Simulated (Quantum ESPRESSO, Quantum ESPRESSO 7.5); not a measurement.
# From contact to tunnelling: MgO(001) barriers between V(100) leads

Aim: how the conductance falls as the barrier grows, for MgO(001) barriers between V(100) leads.

Program: Quantum ESPRESSO 7.5. Level of theory: plane-wave DFT, PBE, PseudoDojo norm-conserving pseudopotentials. Results are calculated unless marked as measured.

## Step 1: Starting point

The cell holds 23 atoms: 21 V, 1 O and 1 Mg. Cell: a = 2.990 Å, b = 2.990 Å, c = 34.100 Å, α = 90.0°, β = 90.0°, γ = 90.0°. It derives from MgO. Regions: left lead, 10 atoms (10 V); channel, 3 atoms (1 O, 1 Mg and 1 V); right lead, 10 atoms (10 V). The structure is stacked along c, and the current runs across the ab planes.

This run has no spin polarisation although its electron count is odd. A spin-polarised state was not tried and may lie lower.

## Step 2: SCF with pw.x, 1 layer

One periodic cell holds a stretch of lead, the junction and more lead; the atoms stay as built.

j0.scf.in

```
&control
  prefix = 'j0.scf'
  outdir = './out'
  pseudo_dir = './pseudo'
  calculation = 'scf'
  tprnfor = .true.
/
&system
  ibrav = 0
  nat = 23
  ntyp = 3
  ecutwfc = 76
  ecutrho = 304
  occupations = 'smearing'
  smearing = 'mv'
  degauss = 0.01
/
&electrons
  conv_thr = 1e-07
  mixing_beta = 0.25
  electron_maxstep = 120
  mixing_mode = 'local-TF'
/
ATOMIC_SPECIES
  V   50.9415  V.dojo-sr-pbe-0.4.1-standard.upf
  O   15.9990  O.dojo-sr-pbe-0.4.1-standard.upf
  Mg  24.3050  Mg.dojo-sr-pbe-0.4.1-standard.upf
CELL_PARAMETERS angstrom
  2.99000000000000 0.00000000000000 0.00000000000000
  0.00000000000000 2.99000000000000 0.00000000000000
  0.00000000000000 0.00000000000000 34.10000000000000
ATOMIC_POSITIONS crystal
  V   0.000000000000 0.000000000000 0.000000000000
  V   0.500000000000 0.500000000000 0.043841642229
  V   0.000000000000 0.000000000000 0.087683284457
  V   0.500000000000 0.500000000000 0.131524926686
  V   0.000000000000 0.000000000000 0.175366568915
  V   0.500000000000 0.500000000000 0.219208211144
  V   0.000000000000 0.000000000000 0.263049853372
  V   0.500000000000 0.500000000000 0.306891495601
  V   0.000000000000 0.000000000000 0.350733137830
  V   0.500000000000 0.500000000000 0.394574780059
  O   0.500000000000 0.500000000000 0.456158357771
  Mg  0.000000000000 0.000000000000 0.456158357771
  V   0.500000000000 0.500000000000 0.517741935484
  V   0.000000000000 0.000000000000 0.561583577713
  V   0.500000000000 0.500000000000 0.605425219941
  V   0.000000000000 0.000000000000 0.649266862170
  V   0.500000000000 0.500000000000 0.693108504399
  V   0.000000000000 0.000000000000 0.736950146628
  V   0.500000000000 0.500000000000 0.780791788856
  V   0.000000000000 0.000000000000 0.824633431085
  V   0.500000000000 0.500000000000 0.868475073314
  V   0.000000000000 0.000000000000 0.912316715543
  V   0.500000000000 0.500000000000 0.956158357771
K_POINTS automatic
  8 8 1 0 0 0
```

Started as:

```console
$ OMP_NUM_THREADS=1 mpirun -n 4 pw.x -nk 4 -in j0.scf.in > j0.scf.out
```

Log:

```text
Program PWSCF v.7.5 starts
[citation notice left out]

     Parallel version (MPI & OpenMP), running on       4 processor cores
     Number of MPI processes:                 4
     Threads/MPI process:                     1

     MPI processes distributed on     1 nodes
[...]
Current dimensions of program PWSCF are:
     Max number of different atomic species (ntypx) = 10
     Max number of k-points (npk) =  40000
     Max angular momentum in pseudopotentials (lmaxx) =  4
     Message from routine setup:
     using ibrav=0 with symmetry is DISCOURAGED, use correct ibrav instead

     K-points division:     npool     =       4
     Subspace diagonalization in iterative solution of the eigenvalue problem:
     a serial algorithm will be used

     G-vector sticks info
     --------------------
     sticks:   dense  smooth     PW     G-vecs:    dense   smooth      PW
     Sum         777     777    233               184181   184181   29827

     Using Slab Decomposition

     bravais-lattice index     =            0
     lattice parameter (alat)  =       5.6503  a.u.
     unit-cell volume          =    2057.2798 (a.u.)^3
     number of atoms/cell      =           23
     number of atomic types    =            3
     number of electrons       =       289.00
     number of Kohn-Sham states=          174
     kinetic-energy cutoff     =      76.0000  Ry
     charge density cutoff     =     304.0000  Ry
     scf convergence threshold =      1.0E-07
     mixing beta               =       0.2500
     number of iterations used =            8  local-TF  mixing
     Exchange-correlation= PBE
                           (   1   4   3   4   0   0   0)

     celldm(1)=   5.650281  celldm(2)=   0.000000  celldm(3)=   0.000000
     celldm(4)=   0.000000  celldm(5)=   0.000000  celldm(6)=   0.000000

     crystal axes: (cart. coord. in units of alat)
               a(1) = (   1.000000   0.000000   0.000000 )
               a(2) = (   0.000000   1.000000   0.000000 )
               a(3) = (   0.000000   0.000000  11.404682 )

     reciprocal axes: (cart. coord. in units 2 pi/alat)
               b(1) = (  1.000000  0.000000  0.000000 )
               b(2) = (  0.000000  1.000000  0.000000 )
               b(3) = (  0.000000  0.000000  0.087683 )

     PseudoPot. # 1 for V  read from file:
     ./pseudo/V.dojo-sr-pbe-0.4.1-standard.upf
     Pseudo is Norm-conserving + core correction, Zval = 13.0
     Generated using ONCVPSP code by D. R. Hamann
     Using radial grid of 1536 points,  6 beta functions with:
                l(1) =   0
                l(2) =   0
                l(3) =   1
                l(4) =   1
                l(5) =   2
                l(6) =   2

     PseudoPot. # 2 for O  read from file:
     ./pseudo/O.dojo-sr-pbe-0.4.1-standard.upf
     Pseudo is Norm-conserving + core correction, Zval =  6.0
     Generated using ONCVPSP code by D. R. Hamann
     Using radial grid of  936 points,  5 beta functions with:
                l(1) =   0
                l(2) =   0
                l(3) =   1
                l(4) =   1
                l(5) =   2

     PseudoPot. # 3 for Mg read from file:
     ./pseudo/Mg.dojo-sr-pbe-0.4.1-standard.upf
     Pseudo is Norm-conserving, Zval = 10.0
     Generated using ONCVPSP code by D. R. Hamann
     Using radial grid of 1510 points,  4 beta functions with:
                l(1) =   0
                l(2) =   0
                l(3) =   1
                l(4) =   1

     atomic species   valence    mass     pseudopotential
     V                13.00    50.94150     V ( 1.00)
     O                 6.00    15.99900     O ( 1.00)
     Mg               10.00    24.30500     Mg( 1.00)

      8 Sym. Ops. (no inversion) found

   Cartesian axes

     site n.     atom                  positions (alat units)
         1        V      tau(   1) = (   0.0000000   0.0000000   0.0000000  )
         2        V      tau(   2) = (   0.5000000   0.5000000   0.5000000  )
         3        V      tau(   3) = (   0.0000000   0.0000000   1.0000000  )
         4        V      tau(   4) = (   0.5000000   0.5000000   1.5000000  )
         5        V      tau(   5) = (   0.0000000   0.0000000   2.0000000  )
         6        V      tau(   6) = (   0.5000000   0.5000000   2.5000000  )
         7        V      tau(   7) = (   0.0000000   0.0000000   3.0000000  )
         8        V      tau(   8) = (   0.5000000   0.5000000   3.5000000  )
         9        V      tau(   9) = (   0.0000000   0.0000000   4.0000000  )
        10        V      tau(  10) = (   0.5000000   0.5000000   4.5000000  )
        11        O      tau(  11) = (   0.5000000   0.5000000   5.2023411  )
        12        Mg     tau(  12) = (   0.0000000   0.0000000   5.2023411  )
        13        V      tau(  13) = (   0.5000000   0.5000000   5.9046823  )
        14        V      tau(  14) = (   0.0000000   0.0000000   6.4046823  )
        15        V      tau(  15) = (   0.5000000   0.5000000   6.9046823  )
        16        V      tau(  16) = (   0.0000000   0.0000000   7.4046823  )
        17        V      tau(  17) = (   0.5000000   0.5000000   7.9046823  )
        18        V      tau(  18) = (   0.0000000   0.0000000   8.4046823  )
        19        V      tau(  19) = (   0.5000000   0.5000000   8.9046823  )
        20        V      tau(  20) = (   0.0000000   0.0000000   9.4046823  )
        21        V      tau(  21) = (   0.5000000   0.5000000   9.9046823  )
        22        V      tau(  22) = (   0.0000000   0.0000000  10.4046823  )
        23        V      tau(  23) = (   0.5000000   0.5000000  10.9046823  )

     number of k points=    15  Marzari-Vanderbilt smearing, width (Ry)=  0.0100
                       cart. coord. in units 2pi/alat
        k(    1) = (   0.0000000   0.0000000   0.0000000), wk =   0.0312500
        k(    2) = (   0.0000000   0.1250000   0.0000000), wk =   0.1250000
        k(    3) = (   0.0000000   0.2500000   0.0000000), wk =   0.1250000
        k(    4) = (   0.0000000   0.3750000   0.0000000), wk =   0.1250000
        k(    5) = (   0.0000000  -0.5000000   0.0000000), wk =   0.0625000
        k(    6) = (   0.1250000   0.1250000   0.0000000), wk =   0.1250000
        k(    7) = (   0.1250000   0.2500000   0.0000000), wk =   0.2500000
        k(    8) = (   0.1250000   0.3750000   0.0000000), wk =   0.2500000
        k(    9) = (   0.1250000  -0.5000000   0.0000000), wk =   0.1250000
        k(   10) = (   0.2500000   0.2500000   0.0000000), wk =   0.1250000
[...]
k(   15) = (  -0.5000000  -0.5000000   0.0000000), wk =   0.0312500

[...]
18.0505  18.0568  18.1324  18.1827  18.2352  18.2392

          k = 0.0000 0.3750 0.0000 ( 23070 PWs)   bands (ev):

   -59.9600 -47.9487 -47.9486 -47.3997 -47.3997 -47.3483 -47.3430 -47.3352
   -47.3298 -47.3223 -47.3115 -47.2941 -47.2835 -47.2732 -47.2626 -47.2524
   -47.2445 -47.2316 -47.2253 -47.2191 -47.2137 -47.2137 -26.7775 -26.7349
   -26.7229 -21.9797 -21.9728 -21.9154 -21.9147 -21.6846 -21.6843 -21.6393
   -21.6392 -21.6190 -21.6175 -21.5890 -21.5841 -21.5513 -21.5441 -21.5021
   -21.4925 -21.4424 -21.4342 -21.3774 -21.3715 -21.3290 -21.2940 -21.2487
   -21.2008 -21.1938 -21.1937 -21.1781 -21.1680 -21.1585 -21.1513 -21.1490
   -21.1344 -21.1168 -21.1136 -21.1037 -21.0919 -21.0818 -21.0614 -21.0538
   -21.0426 -21.0246 -21.0163 -21.0082 -20.9950 -20.9755 -20.9748 -20.9611
   -20.9485 -20.9447 -20.9424 -20.9402 -20.9179 -20.9128 -20.8738 -20.8737
   -20.8342 -20.8330 -20.7999 -20.7990 -20.7777 -20.7769 -20.7654 -20.7643
    -4.1392   8.3510   9.4484  11.0805  12.1134  12.1924  12.2913  12.4493
    12.5687  12.7305  12.8203  12.9375  13.0032  13.1133  13.1863  13.3171
    13.4121  13.5392  13.6668  13.7637  13.8974  13.9417  13.9630  13.9896
    14.0010  14.5559  14.6652  14.7298  14.7777  15.1033  15.1626  15.2704
    15.2704  15.3197  15.3289  15.4289  15.4319  15.5493  15.5709  15.6777
    15.7026  15.7591  15.7630  15.9522  15.9833  16.0782  16.1168  16.1691
    16.2264  16.2309  16.2340  16.2631  16.2690  16.4275  16.4584  16.4734
    16.5017  16.5122  16.6943  16.7053  16.7557  16.7566  16.7859  16.9503
    16.9641  16.9950  17.0576  17.1937  17.3024  17.4701  17.6006  17.6239
    17.6800  17.7039  17.7316  17.7330  17.7414  17.8295  17.8340  17.8638
    18.0006  18.0011  18.0050  18.1787  18.1885  18.3122

          k = 0.0000-0.5000 0.0000 ( 23072 PWs)   bands (ev):

   -59.9596 -47.9445 -47.9444 -47.3833 -47.3833 -47.3149 -47.3148 -47.2840
   -47.2834 -47.2820 -47.2809 -47.2804 -47.2761 -47.2754 -47.2740 -47.2720
   -47.2702 -47.2645 -47.2637 -47.2625 -47.2488 -47.2488 -26.7840 -26.7341
   -26.7223 -21.9879 -21.9814 -21.9430 -21.9422 -21.6759 -21.6756 -21.6720
   -21.6703 -21.6504 -21.6467 -21.6177 -21.6112 -21.5796 -21.5668 -21.5275
   -21.5120 -21.4659 -21.4487 -21.3952 -21.3792 -21.3325 -21.3199 -21.2746
   -21.2693 -21.2463 -21.1390 -21.1390 -21.0980 -21.0895 -21.0893 -21.0892
   -21.0627 -21.0620 -21.0603 -21.0601 -21.0591 -21.0547 -21.0531 -21.0530
   -21.0499 -21.0483 -21.0418 -21.0414 -21.0410 -21.0393 -21.0274 -21.0274
   -21.0202 -21.0007 -20.9663 -20.9554 -20.9202 -20.9158 -20.8742 -20.8729
   -20.8341 -20.8321 -20.7994 -20.7993 -20.7782 -20.7773 -20.7663 -20.7653
    -4.0619   8.0247   9.5831  11.0933  13.0465  13.0501  13.0826  13.0911
    13.1312  13.1549  13.2131  13.2345  13.2872  13.3164  13.3286  13.3384
    13.3604  13.3619  13.3670  13.3957  13.4055  13.4070  13.4089  13.7653
    13.9558  14.5357  15.1221  15.1233  15.1844  15.1871  15.2756  15.2877
    15.4339  15.4424  15.4502  15.5627  15.5851  15.5901  15.6100  15.6277
    15.6282  15.6476  15.6587  15.6946  15.7407  15.7703  15.8582  15.8712
    16.1026  16.1039  16.1135  16.2438  16.3019  16.3592  16.3819  16.4184
    16.6530  16.6933  16.8409  16.8899  16.8962  16.8976  16.9825  17.0550
    17.1204  17.1583  17.1921  17.2431  17.2864  17.4388  17.4545  17.4916
    17.6993  17.7020  17.7205  17.7579  17.9392  17.9416  17.9719  18.1325
    18.1386  18.1477  18.3351  18.3370  18.3388  18.4545

          k = 0.1250 0.1250 0.0000 ( 22957 PWs)   bands (ev):

   -59.9615 -47.9650 -47.9649 -47.4535 -47.4535 -47.4348 -47.4230 -47.4040
   -47.3839 -47.3633 -47.3462 -47.3209 -47.2964 -47.2727 -47.2504 -47.2296
   -47.2125 -47.1896 -47.1718 -47.1566 -47.1487 -47.1454 -26.7457 -26.7445
   -26.7251 -21.9519 -21.9431 -21.7624 -21.7623 -21.7617 -21.7613 -21.4646
   -21.4642 -21.4543 -21.4531 -21.4357 -21.4333 -21.4240 -21.4119 -21.4107
   -21.4057 -21.3934 -21.3784 -21.3696 -21.3668 -21.3436 -21.3342 -21.3137
   -21.2913 -21.2772 -21.2667 -21.2399 -21.2374 -21.2244 -21.1943 -21.1844
   -21.1810 -21.1440 -21.1346 -21.1295 -21.0919 -21.0859 -21.0772 -21.0402
   -21.0329 -21.0317 -20.9896 -20.9868 -20.9828 -20.9495 -20.9438 -20.9413
   -20.9110 -20.9042 -20.9031 -20.8743 -20.8613 -20.8479 -20.8239 -20.8218
   -20.8053 -20.7913 -20.7911 -20.7904 -20.7813 -20.7812 -20.7704 -20.7587
    -4.4238   8.9320  10.1131  10.2892  10.4192  10.5991  10.6140  10.9059
    11.1513  11.6092  11.8755  12.3853  12.6522  13.0805  13.3449  13.5501
    13.5542  13.5905  13.6372  13.6727  13.7004  13.7161  13.8322  13.8791
    13.8813  13.9827  14.0409  14.0556  14.1678  14.1822  14.1873  14.3716
    14.5992  14.8375  15.0883  15.3214  15.5445  15.7306  15.8901  16.0158
    16.0679  16.0841  16.1141  16.1181  16.1229  16.1587  16.1795  16.2168
    16.2718  16.2741  16.2891  16.3404  16.3568  16.3691  16.3748  16.3965
    16.4680  16.5061  16.5719  16.6182  16.6723  16.7826  16.8393  17.0669
    17.1754  17.2811  17.3440  17.5656  17.5960  17.6529  17.6696  17.7246
    17.7385  17.7540  17.8407  17.8831  17.8906  18.0537  18.0638  18.0672
    18.0729  18.1596  18.2234  18.2792  18.3862  18.4191

[...]
the Fermi energy is    16.2426 ev

!    total energy              =   -3251.91979716 Ry
     estimated scf accuracy    <       0.00000002 Ry
     smearing contrib. (-TS)   =      -0.00014216 Ry
     internal energy E=F+TS    =   -3251.91965500 Ry

     The total energy is F=E-TS. E is the sum of the following terms:
     one-electron contribution =   -1215.07793884 Ry
     hartree contribution      =     741.79443460 Ry
     xc contribution           =    -505.26013382 Ry
     ewald contribution        =   -2273.37601693 Ry

     convergence has been achieved in  30 iterations

     Forces acting on atoms (cartesian axes, Ry/au):

     atom    1 type  1   force =     0.00000000    0.00000000   -0.00174338
     atom    2 type  1   force =     0.00000000    0.00000000    0.00211699
     atom    3 type  1   force =     0.00000000    0.00000000   -0.00065746
     atom    4 type  1   force =     0.00000000    0.00000000   -0.00141303
     atom    5 type  1   force =     0.00000000    0.00000000    0.00203124
     atom    6 type  1   force =     0.00000000    0.00000000    0.00077295
     atom    7 type  1   force =     0.00000000    0.00000000   -0.00739779
     atom    8 type  1   force =     0.00000000    0.00000000    0.01166665
     atom    9 type  1   force =     0.00000000    0.00000000    0.03223380
     atom   10 type  1   force =     0.00000000    0.00000000   -0.02785572
     atom   11 type  2   force =     0.00000000    0.00000000   -0.00006162
     atom   12 type  3   force =     0.00000000    0.00000000   -0.00061269
     atom   13 type  1   force =     0.00000000    0.00000000    0.02789791
     atom   14 type  1   force =     0.00000000    0.00000000   -0.03222174
     atom   15 type  1   force =     0.00000000    0.00000000   -0.01159032
     atom   16 type  1   force =     0.00000000    0.00000000    0.00754041
     atom   17 type  1   force =     0.00000000    0.00000000   -0.00068274
     atom   18 type  1   force =     0.00000000    0.00000000   -0.00202970
     atom   19 type  1   force =     0.00000000    0.00000000    0.00142838
     atom   20 type  1   force =     0.00000000    0.00000000    0.00076810
     atom   21 type  1   force =     0.00000000    0.00000000   -0.00197968
     atom   22 type  1   force =     0.00000000    0.00000000    0.00179413
     atom   23 type  1   force =     0.00000000    0.00000000   -0.00000468

     Total force =     0.063584     Total SCF correction =     0.000585

[...]
=------------------------------------------------------------------------------=
   JOB DONE.
=------------------------------------------------------------------------------=
```

Run time: 19 min. Hardware: 4 MPI ranks of Arm Neoverse V2, shared host; peak memory 3.2 GiB; 76 min of CPU time.

This step gave:

* free energy: -44244.6228 eV
* Fermi energy: 16.24 eV

The run needed 30 iterations to bring the estimated error under 1e-07 Ry; the largest force on any atom, held or free, is 0.83 eV/Å.

(Continued in part 2 of 5.)

[Logs are printed without paths, hosts, clocks, repeated set-up lines and the standing remarks that a program may print on its own settings, such as how far it seeks lower states.]

[Hosts, paths, dates, database ids (printed as entryN), source tags and the programs' standing remarks are cut or masked in the printed files.]

[Maps of the electrostatic potential energy from the unnamed code leave out the sawtooth potential of an applied field or a dipole correction, so their vacuum need not be flat; planar profiles and work functions include it.]
